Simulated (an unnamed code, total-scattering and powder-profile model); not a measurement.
# Local structure from G(r)

The sample is crystalline Al2HgC2. Simulated PDF in the usual small-box form: Gaussian pair peaks weighted by bi bj/⟨b⟩² (atomic numbers for X-rays), the baseline −4πρ₀r, resolution damping and a Fourier cut at Qmax. Settings: X-ray weights (bi = Z), Uiso Hg 0.0038, Al 0.0076, C 0.0096 Å², Qmax 22 Å⁻¹, Qdamp 0.02 Å⁻¹, Qbroad 0.01 Å⁻¹, δ₂ 0 Å², r up to 15.0 Å.

r in Å, G in Å⁻²: 1.00 -0.9, 1.20 -1.4, 1.40 -1.1, 1.60 -1.3, 1.80 -1.8, 2.00 -1.3, 2.20 -1.4, 2.40 -2.4, 2.60 -2.2, 2.80 0.9, 3.00 3.3, 3.20 -1.2, 3.40 13.0, 3.60 2.0, 3.80 -3.2, 4.00 -3.3, 4.20 -3.1, 4.40 -1.8, 4.60 2.6, 4.80 -0.4, 5.00 -2.9, 5.20 -4.6, 5.40 -4.0, 5.60 0.7, 5.80 5.5, 6.00 7.1, 6.20 -4.5, 6.40 -5.0, 6.60 -1.6, 6.80 5.0, 7.00 2.2, 7.20 -5.0, 7.40 13.8, 7.60 0.6, 7.80 -6.4, 8.00 -6.7, 8.20 -3.1, 8.40 -1.1, 8.60 -5.8, 8.80 5.3, 9.00 12.2, 9.20 6.1, 9.40 -1.9, 9.60 5.8, 9.80 -3.5, 10.00 -6.3, 10.20 -2.5, 10.40 -0.4, 10.60 -7.0, 10.80 -3.3, 11.00 -5.7, 11.20 16.0, 11.40 6.9, 11.60 -5.7, 11.80 -4.6, 12.00 0.8, 12.20 3.7, 12.40 8.7, 12.60 -6.6, 12.80 -7.3, 13.00 -5.3, 13.20 -3.7, 13.40 -5.7, 13.60 9.1, 13.80 2.8, 14.00 9.3, 14.20 2.7, 14.40 -0.8, 14.60 -3.1, 14.80 -0.7, 15.00 3.6

**Question.** Assign the peaks at low r and give the coordination.

| maximum (Å) | G (Å⁻²) | heaviest pairs near it |
| --- | --- | --- |
| 3.05 | 3.8 | Hg–Al 3.050 Å, 6 per Hg on average; Hg–C 2.850 Å, 6 per Hg on average |
| 3.45 | 14.8 | Hg–Hg 3.451 Å, 6 per Hg on average |

Weights bi bj/⟨b⟩² an atom pair: Hg–Hg 11.49, Hg–Al 1.87, Hg–C 0.86, Al–Al 0.30, Al–C 0.14, C–C 0.06.

Further pairs under 3.3 Å, not among the heaviest above: Al–C 2.011 Å, 3 per Al; Al–C 2.222 Å, 1 per Al; Al–Al 2.788 Å, 3 per Al; C–C 3.191 Å, 3 per C.

Below the shortest distance G follows −4πρ₀r with ρ₀ = 0.0738 Å⁻³, a slope of -0.928 Å⁻³. The cut at Qmax adds ripples of period 2π/Qmax = 0.29 Å.

The structure:

Space group P-3m1 (no. 164), a = 3.4510 Å, c = 6.5681 Å.

```csv
site,atom,x,y,z
1a,Hg,0,0,0
2d,Al,2/3,1/3,0.6485
2d,C,2/3,1/3,0.3102
```

The structure is made up (other elements in a known structure type) and was relaxed with DFT (PBE) in that symmetry; it need not be stable.

Run time: 6.4 s on 4 threads of AMD EPYC 9B14 (Zen 4), shared host (unnamed code, cell relaxation, PBE, Al2HgC2, 5 atoms, k-mesh 9×9×5, cutoff 420 eV).

[Logs are printed without paths, hosts, clocks, repeated set-up lines and the standing remarks that a program may print on its own settings, such as how far it seeks lower states.]

[A formula made up here can match a known compound.]
